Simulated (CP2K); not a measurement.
## NEXAFS of 4-formylpyridine from linear-response TDDFT

Aim: the absorption lines of gas-phase 4-formylpyridine (C K edge), atom by atom, and how they depend on functional, basis and the core-level correction.

Program: CP2K 2026.2. Level of theory: linear-response TDDFT with core-valence separation, all-electron GAPW. Results are calculated unless marked as measured.

Report form: the programs' logs are mostly left out.

### 1. Starting point

Bond lengths: O1–C2 1.224 Å, C2–C3 1.475 Å, C3–C4 1.392 Å, C4–C5 1.383 Å, C5–N6 1.351 Å, N6–C7 1.352 Å, C3–C8 1.392 Å, C7–C8 1.381 Å, C2–H9 1.103 Å, C4–H10 1.084 Å, C5–H11 1.087 Å, C7–H12 1.087 Å, C8–H13 1.085 Å. Angles: O1–C2–C3 121.9°, O1–C2–H9 121.4°, C3–C2–H9 116.7°, C2–C3–C4 119.5°, C2–C3–C8 120.1°, C4–C3–C8 120.5°, C3–C4–C5 117.4°, C3–C4–H10 122.3°, C5–C4–H10 120.3°, C4–C5–N6 123.7°, C4–C5–H11 121.2°, N6–C5–H11 115.1°, C5–N6–C7 117.3°, N6–C7–C8 123.6°.

### 2. Geometry

The start structure is a rough guess, built from the bonding pattern.

Input file run.inp:

```
&GLOBAL
  PROJECT mol
  RUN_TYPE GEO_OPT
  PRINT_LEVEL LOW
  PREFERRED_DIAG_LIBRARY SCALAPACK
&END GLOBAL
&MOTION
  &GEO_OPT
    OPTIMIZER BFGS
    MAX_ITER 60
    MAX_FORCE 6.0E-4
    MAX_DR 6.0E-3
    RMS_DR 3.0E-3
  &END GEO_OPT
&END MOTION
&FORCE_EVAL
  &DFT
    BASIS_SET_FILE_NAME BASIS_MOLOPT_UZH
    POTENTIAL_FILE_NAME POTENTIAL_UZH
    CHARGE 0
    &MGRID
      CUTOFF 320
      REL_CUTOFF 40
    &END MGRID
    &SCF
      EPS_SCF 1.0E-6
      MAX_SCF 60
    &END SCF
    &XC
      &XC_FUNCTIONAL PBE
      &END XC_FUNCTIONAL
    &END XC
  &END DFT
  &SUBSYS
    &CELL
      ABC 12 12 12
      PERIODIC XYZ
    &END CELL
    &TOPOLOGY
      &CENTER_COORDINATES
      &END CENTER_COORDINATES
    &END TOPOLOGY
    &COORD
      O     2.787200    0.995000    0.017500
      C     2.122300   -0.030800   -0.053300
      C     0.648300   -0.008700   -0.016200
      C    -0.056700   -1.206100   -0.100600
      C    -1.437200   -1.136100   -0.061700
      N    -2.126100    0.020000    0.052500
      C    -1.408900    1.162800    0.132000
      C    -0.028500    1.202300    0.102300
      H     2.600600   -1.020000   -0.148400
      H     0.439600   -2.164900   -0.193500
      H    -2.048200   -2.032800   -0.122800
      H    -1.994700    2.073400    0.222900
      H     0.502600    2.146000    0.169300
    &END COORD
    &KIND O
      BASIS_SET TZV2P-MOLOPT-PBE-GTH-q6
      POTENTIAL GTH-PBE-q6
    &END KIND
    &KIND C
      BASIS_SET TZV2P-MOLOPT-PBE-GTH-q4
      POTENTIAL GTH-PBE-q4
    &END KIND
    &KIND N
      BASIS_SET TZV2P-MOLOPT-PBE-GTH-q5
      POTENTIAL GTH-PBE-q5
    &END KIND
    &KIND H
      BASIS_SET TZV2P-MOLOPT-PBE-GTH-q1
      POTENTIAL GTH-PBE-q1
    &END KIND
  &END SUBSYS
&END FORCE_EVAL
```

Started as:

```sh
OMP_NUM_THREADS=2 cp2k.psmp -i run.inp -o run.out
```

Wall time 3.9 min (2 threads of Arm Neoverse V1, shared host); peak memory 0.98 GiB.

The optimisation converged. Bond lengths (Å): O1–C2 1.223, C2–C3 1.484, C3–C4 1.399, C3–C8 1.401, C4–C5 1.397, C5–N6 1.343, N6–C7 1.348, C7–C8 1.393, C–H 1.089 to 1.118.

### 3. C K edge, PBEh(45%), aug-cc-pVDZ

One atom of each bonding pattern is excited: C2 (bonded to C, O and H), C3 (bonded to 3 C), C4 (bonded to 2 C and H) and C5 (bonded to C, N and H). In this conformer some atoms with the same bonds differ in their surroundings; their lines aren't computed.

Input file run.inp:

```
&GLOBAL
  PROJECT mol
  RUN_TYPE ENERGY
  PRINT_LEVEL LOW
  PREFERRED_DIAG_LIBRARY SCALAPACK
&END GLOBAL
&FORCE_EVAL
  &DFT
    BASIS_SET_FILE_NAME EMSL_BASIS_SETS
    POTENTIAL_FILE_NAME POTENTIAL
    AUTO_BASIS RI_XAS MEDIUM
    CHARGE 0
    &MGRID
      CUTOFF 300
      REL_CUTOFF 50
      NGRIDS 5
    &END MGRID
    &QS
      METHOD GAPW
    &END QS
    &POISSON
      PERIODIC NONE
      PSOLVER WAVELET
    &END POISSON
    &SCF
      SCF_GUESS ATOMIC
      EPS_SCF 1.0E-07
      MAX_SCF 60
    &END SCF
    &XC
      &XC_FUNCTIONAL
        &HYB_GGA_XC_PBEH
          _BETA 0.45
        &END HYB_GGA_XC_PBEH
      &END XC_FUNCTIONAL
      &HF
        FRACTION 0.45
        &MEMORY
          MAX_MEMORY 4800
        &END MEMORY
      &END HF
    &END XC
    &XAS_TDP
      &DONOR_STATES
        DEFINE_EXCITED BY_INDEX
        ATOM_LIST 2 3 4 5
        STATE_TYPES 1s 1s 1s 1s
        N_SEARCH 8
        LOCALIZE
      &END DONOR_STATES
      TAMM_DANCOFF T
      N_EXCITED 30
      GRID C 150 200
      &KERNEL
        RI_REGION 3
        &XC_FUNCTIONAL
          &HYB_GGA_XC_PBEH
            _BETA 0.45
          &END HYB_GGA_XC_PBEH
        &END XC_FUNCTIONAL
        &EXACT_EXCHANGE
          FRACTION 0.45
        &END EXACT_EXCHANGE
      &END KERNEL
    &END XAS_TDP
    &LOCALIZE
    &END LOCALIZE
  &END DFT
  &SUBSYS
    &CELL
      ABC 13 13 13
      PERIODIC NONE
    &END CELL
    &TOPOLOGY
      &CENTER_COORDINATES
      &END CENTER_COORDINATES
    &END TOPOLOGY
    &COORD
      O     2.842512    0.988642    0.051761
      C     2.145363   -0.011354   -0.045163
      C     0.661802    0.003370   -0.019144
      C    -0.056412   -1.194243   -0.106469
      C    -1.451890   -1.139516   -0.065006
      N    -2.143946    0.006101    0.051248
      C    -1.438845    1.152138    0.129950
      C    -0.047308    1.205672    0.100477
      H     2.607165   -1.022859   -0.158664
      H     0.462901   -2.149400   -0.201928
      H    -2.046809   -2.053784   -0.127188
      H    -2.029011    2.066761    0.221957
      H     0.494477    2.148472    0.168168
    &END COORD
    &KIND O
      BASIS_SET aug-cc-pVDZ
      POTENTIAL ALL
    &END KIND
    &KIND C
      BASIS_SET aug-cc-pVDZ
      POTENTIAL ALL
    &END KIND
    &KIND N
      BASIS_SET aug-cc-pVDZ
      POTENTIAL ALL
    &END KIND
    &KIND H
      BASIS_SET aug-cc-pVDZ
      POTENTIAL ALL
    &END KIND
  &END SUBSYS
&END FORCE_EVAL
```

The job ended after 2 min (2 threads; peak memory 2.6 GiB; 3.7 min of CPU time).

229 basis functions. The leading line of an atom is its first one with 35 % of the strongest within 2.5 eV of its lowest line over the strength cut. The first lines with a strength over 0.0015, states within 0.01 eV together:

| atom | energy (eV) | states | strength, one atom |
| --- | --- | --- | --- |
| C2 (bonded to C, O and H) | 281.40 | 1 | 0.0603 |
|  | 286.34 | 1 | 0.0082 |
|  | 286.70 | 1 | 0.0030 |
|  | 286.81 | 1 | 0.0176 |
|  | 287.86 | 1 | 0.0019 |
|  | 288.15 | 1 | 0.0017 |
|  | 288.46 | 1 | 0.0054 |
| C3 (bonded to 3 C) | 280.94 | 1 | 0.0355 |
|  | 283.61 | 1 | 0.0050 |
|  | 284.21 | 1 | 0.0177 |
|  | 287.02 | 1 | 0.0031 |
|  | 287.55 | 1 | 0.0035 |
|  | 287.93 | 1 | 0.0070 |
|  | 288.11 | 1 | 0.0029 |
| C4 (bonded to 2 C and H) | 280.95 | 1 | 0.0461 |
|  | 282.72 | 1 | 0.0068 |
|  | 284.74 | 1 | 0.0138 |
|  | 285.95 | 1 | 0.0031 |
|  | 286.54 | 1 | 0.0020 |
|  | 286.64 | 1 | 0.0022 |
|  | 287.36 | 1 | 0.0066 |
| C5 (bonded to C, N and H) | 281.62 | 1 | 0.0507 |
|  | 283.20 | 1 | 0.0061 |
|  | 285.43 | 1 | 0.0119 |
|  | 286.03 | 1 | 0.0024 |
|  | 286.52 | 1 | 0.0038 |
|  | 287.06 | 1 | 0.0054 |
|  | 288.09 | 1 | 0.0061 |

On this uncorrected scale the thresholds (GW2X ionisation energy less its shift, from the run below) lie at C2 289.0, C3 287.2, C4 287.0 and C5 287.5 eV; lines above them are discretised continuum.

Broadened with Gaussians of full width 0.5 eV, alike atoms added (oscillator strength per eV; rows of zeros left out):

| E (eV) | sum | C2 | C3 | C4 |
| --- | --- | --- | --- | --- |
| 280.25 | 0.001 | 0.000 | 0.000 | 0.000 |
| 280.50 | 0.017 | 0.000 | 0.008 | 0.009 |
| 280.75 | 0.102 | 0.001 | 0.045 | 0.056 |
| 281.00 | 0.168 | 0.019 | 0.064 | 0.084 |
| 281.25 | 0.164 | 0.087 | 0.023 | 0.032 |
| 281.50 | 0.189 | 0.102 | 0.002 | 0.003 |
| 281.75 | 0.108 | 0.030 | 0.000 | 0.000 |
| 282.00 | 0.021 | 0.002 | 0.000 | 0.000 |
| 282.25 | 0.002 | 0.000 | 0.000 | 0.001 |
| 282.50 | 0.007 | 0.000 | 0.000 | 0.007 |
| 282.75 | 0.014 | 0.000 | 0.000 | 0.013 |
| 283.00 | 0.013 | 0.000 | 0.000 | 0.005 |
| 283.25 | 0.014 | 0.000 | 0.002 | 0.001 |
| 283.50 | 0.012 | 0.000 | 0.008 | 0.000 |
| 283.75 | 0.011 | 0.000 | 0.011 | 0.000 |
| 284.00 | 0.022 | 0.000 | 0.022 | 0.000 |
| 284.25 | 0.034 | 0.000 | 0.033 | 0.002 |
| 284.50 | 0.027 | 0.000 | 0.013 | 0.014 |
| 284.75 | 0.027 | 0.000 | 0.001 | 0.026 |
| 285.00 | 0.016 | 0.000 | 0.000 | 0.013 |
| 285.25 | 0.018 | 0.000 | 0.000 | 0.003 |
| 285.50 | 0.023 | 0.000 | 0.000 | 0.001 |
| 285.75 | 0.014 | 0.000 | 0.000 | 0.004 |
| 286.00 | 0.019 | 0.004 | 0.002 | 0.007 |
| 286.25 | 0.030 | 0.016 | 0.003 | 0.005 |
| 286.50 | 0.046 | 0.026 | 0.004 | 0.008 |
| 286.75 | 0.060 | 0.039 | 0.006 | 0.007 |
| 287.00 | 0.051 | 0.024 | 0.008 | 0.006 |
| 287.25 | 0.036 | 0.004 | 0.008 | 0.013 |
| 287.50 | 0.029 | 0.001 | 0.009 | 0.014 |
| 287.75 | 0.032 | 0.004 | 0.015 | 0.009 |
| 288.00 | 0.047 | 0.006 | 0.021 | 0.006 |
| 288.25 | 0.056 | 0.011 | 0.020 | 0.010 |
| 288.50 | 0.068 | 0.016 | 0.023 | 0.020 |
| 288.75 | 0.057 | 0.012 | 0.021 | 0.018 |
| 289.00 | 0.045 | 0.006 | 0.023 | 0.012 |
| 289.25 | 0.053 | 0.008 | 0.028 | 0.010 |
| 289.50 | 0.054 | 0.012 | 0.019 | 0.006 |
| 289.75 | 0.052 | 0.013 | 0.013 | 0.004 |
| 290.00 | 0.059 | 0.017 | 0.017 | 0.007 |
| 290.25 | 0.053 | 0.012 | 0.022 | 0.010 |

### 4. GW2X correction, C K edge

Changed: GW2X switched on. The orbitals of the earlier run with this functional and basis are copied in, so most of the SCF is skipped.

run.inp, as its differences from that of step 3:

```diff
@@ -25,3 +25,3 @@
     &SCF
-      SCF_GUESS ATOMIC
+      SCF_GUESS RESTART
       EPS_SCF 1.0E-07
@@ -64,2 +64,4 @@
       &END KERNEL
+      &GW2X
+      &END GW2X
     &END XAS_TDP
```

The job ended after 52 s (2 threads; peak memory 2.9 GiB; 96 s of CPU time).

The closing ENERGY line (-359.444 Ha) differs from the SCF total energy (-361.255 Ha); it is printed after the GW2X step and isn't used here.

Against PBEh(45%) in aug-cc-pVDZ, the leading lines move by +6.72 eV (C2, to 288.12), +5.59 eV (C3, to 286.53), +5.80 eV (C4, to 286.75) and +5.78 eV (C5, to 287.40).

| atom | GW2X shift (eV) | core ionisation energy (eV) | leading line (eV) | term value (eV) |
| --- | --- | --- | --- | --- |
| C2 | 6.72 | 295.73 | 288.12 | 7.61 |
| C3 | 5.59 | 292.81 | 286.53 | 6.28 |
| C4 | 5.81 | 292.82 | 286.75 | 6.07 |
| C5 | 5.79 | 293.32 | 287.40 | 5.92 |

### 5. Another functional, C K edge

Changed: functional from PBEh(45%) to PBEh(60%).

run.inp, as its differences from that of step 3:

```diff
@@ -32,3 +32,3 @@
         &HYB_GGA_XC_PBEH
-          _BETA 0.45
+          _BETA 0.60
         &END HYB_GGA_XC_PBEH
@@ -36,3 +36,3 @@
       &HF
-        FRACTION 0.45
+        FRACTION 0.6
         &MEMORY
@@ -57,3 +57,3 @@
           &HYB_GGA_XC_PBEH
-            _BETA 0.45
+            _BETA 0.60
           &END HYB_GGA_XC_PBEH
@@ -61,3 +61,3 @@
         &EXACT_EXCHANGE
-          FRACTION 0.45
+          FRACTION 0.6
         &END EXACT_EXCHANGE
```

Run time: 2.1 min. Hardware: 2 threads; peak memory 2.6 GiB.

Against PBEh(45%) in aug-cc-pVDZ, the leading lines move by +3.76 eV (C2, to 285.16), +4.21 eV (C3, to 285.15), +4.16 eV (C4, to 285.11) and +4.00 eV (C5, to 285.62); the strength of C2's goes from 0.0603 to 0.0710. The next line of C2 over the strength cut lies 6.31 eV higher, against 4.94.

### 6. Another basis, C K edge

Changed: basis from aug-cc-pVDZ to 6-31G*.

run.inp, as its differences from that of step 3:

```diff
@@ -93,3 +93,3 @@
     &KIND O
-      BASIS_SET aug-cc-pVDZ
+      BASIS_SET 6-31G*
       POTENTIAL ALL
@@ -97,3 +97,3 @@
     &KIND C
-      BASIS_SET aug-cc-pVDZ
+      BASIS_SET 6-31G*
       POTENTIAL ALL
@@ -101,3 +101,3 @@
     &KIND N
-      BASIS_SET aug-cc-pVDZ
+      BASIS_SET 6-31G*
       POTENTIAL ALL
@@ -105,3 +105,3 @@
     &KIND H
-      BASIS_SET aug-cc-pVDZ
+      BASIS_SET 6-31G*
       POTENTIAL ALL
```

Wall time 40 s (2 threads); peak memory 1.3 GiB.

Against PBEh(45%) in aug-cc-pVDZ, the leading lines move by +0.02 eV (C2, to 281.42), +0.02 eV (C3, to 280.96), +0.06 eV (C4, to 281.01) and +0.01 eV (C5, to 281.63). The next line of C2 over the strength cut lies 5.07 eV higher, against 4.94.

| atom | energy (eV) | states | strength, one atom |
| --- | --- | --- | --- |
| C2 (bonded to C, O and H) | 281.42 | 1 | 0.0597 |
|  | 286.49 | 1 | 0.0117 |
|  | 288.00 | 1 | 0.0364 |
|  | 289.89 | 1 | 0.0181 |
| C3 (bonded to 3 C) | 280.96 | 1 | 0.0350 |
|  | 283.79 | 1 | 0.0015 |
|  | 284.42 | 1 | 0.0215 |
|  | 287.45 | 1 | 0.0169 |
| C4 (bonded to 2 C and H) | 281.01 | 1 | 0.0457 |
|  | 282.88 | 1 | 0.0062 |
|  | 285.93 | 1 | 0.0308 |
|  | 288.13 | 1 | 0.0065 |
| C5 (bonded to C, N and H) | 281.63 | 1 | 0.0506 |
|  | 283.18 | 1 | 0.0055 |
|  | 286.33 | 1 | 0.0033 |
|  | 286.82 | 1 | 0.0307 |

### 7. The C K edge level by level

| level | exact exchange (%) | C2 (eV) | C3 (eV) | C4 (eV) | C5 (eV) |
| --- | --- | --- | --- | --- | --- |
| PBEh(45%) | 45 | 281.40 | 280.94 | 280.95 | 281.62 |
| PBEh(60%) | 60 | 285.16 | 285.15 | 285.11 | 285.62 |
| PBEh(45%) + GW2X | 45 | 288.12 | 286.53 | 286.75 | 287.40 |

Leading lines.

### 8. What came out

- C 1s ionisation energy, PBEh(45%) + GW2X: C2 295.73, C3 292.81, C4 292.82 and C5 293.32 eV
- C K edge, leading lines, PBEh(45%) + GW2X: C2 288.12 eV, C3 286.53 eV, C4 286.75 eV and C5 287.40 eV

In words: At the C K edge the leading line of C2 moves from 281.4 eV (PBEh(45%)) to 285.2 eV (PBEh(60%)); with GW2X it lies at 288.1 eV (PBEh(45%)). At PBEh(45%) + GW2X the leading lines run from C3 (bonded to 3 C) to C2 (bonded to C, O and H) over 1.59 eV. Lines are vertical, at one geometry, with no vibrational structure. GW2X ionisation energies and lines can be off by 1 to 2 eV either way, and a good line position may hide errors that cancel. Atoms with the same bonds but other surroundings in this conformer are left out. These values hold no scalar relativity, about 0.1 eV for C 1s. Rydberg lines, and the discretised continuum above threshold, depend on the basis and the box.

[Logs are printed without paths, hosts, clocks, repeated set-up lines and the standing remarks that a program may print on its own settings, such as how far it seeks lower states.]

[Hosts, paths, dates, database ids (printed as entryN), source tags and the programs' standing remarks are cut or masked in the printed files.]
